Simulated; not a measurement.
Records of electronic-structure calculations.

```xyz
3
Lattice="3.561 0.000 0.000 -1.781 3.084 0.000 0.000 0.000 4.115" Properties=species:S:1:pos:R:3 pbc="T T T" subject="λ, α²F and ρ(T) of YSiB in the AlB2 type" method="DFT PBE, scalar-relativistic, plane waves, PAW; PAW set soft_1" program="unnamed code" settings_of_one_run="cutoff 420 eV, 9×9×6 k-mesh, Methfessel-Paxton occupations, smearing width 0.2 eV, 18×18×12 scattering mesh, 3×3×2 q-mesh, PAW set soft 1" cost="9 runs, 9.8 min in all on 4 threads of AMD EPYC 9B14 (Zen 4), shared host (the runs of this entry)" notes="The structure was built from a prototype and need not be the compound’s stable phase. The program’s warnings: phonon interpolation lacks quadrupole term. The resistivity is not converged: the component that moves most changes by 27 % between the two finest meshes at 300 K. The structure is a hand-built model. In the run quoted no mode is imaginary at the wavevectors of the 3×3×2 mesh; wavevectors off that mesh are interpolated. Only scattering by harmonic phonons counts; impurities, grain boundaries and thermal expansion are left out. The structure was built by hand as an ordered model, and its stability against other phases was not tested." run="PBE, q 3×3×2, k 9×9×6, scattering 18×18×12" coupling_constant_lambda="0.212" log_mean_phonon_energy_omega_log="31.6 meV" states_at_the_fermi_level="0.252 states/eV/spin/cell" resistivity_at_300_k="14.7, 14.7, 20 μΩ cm (xx, yy, zz)" drude_plasma_energy="3.76, 3.76, 3.46 eV (xx, yy, zz)" resistivity_times_mean_free_path="25.7, 25.7, 26.8 × 10⁻¹⁶ Ω m² (xx, yy, zz)" hall_coefficient_at_300_k="-168, -168, -0.0063 (field along x, y, z) × 10⁻¹¹ m³/C" change_between_its_two_finest_scattering_meshes="λ 13 %, resistivity at 300 K 27 %" time_of_that_run="3.1 min"
Y     0.000    0.000    0.000
B     0.000    2.056    2.057
Si    1.781    1.028    2.057
```

[Logs are printed without paths, hosts, clocks, repeated set-up lines and the standing remarks that a program may print on its own settings, such as how far it seeks lower states.]

[Hosts, paths, dates, database ids (printed as entryN), source tags and the programs' standing remarks are cut or masked in the printed files.]
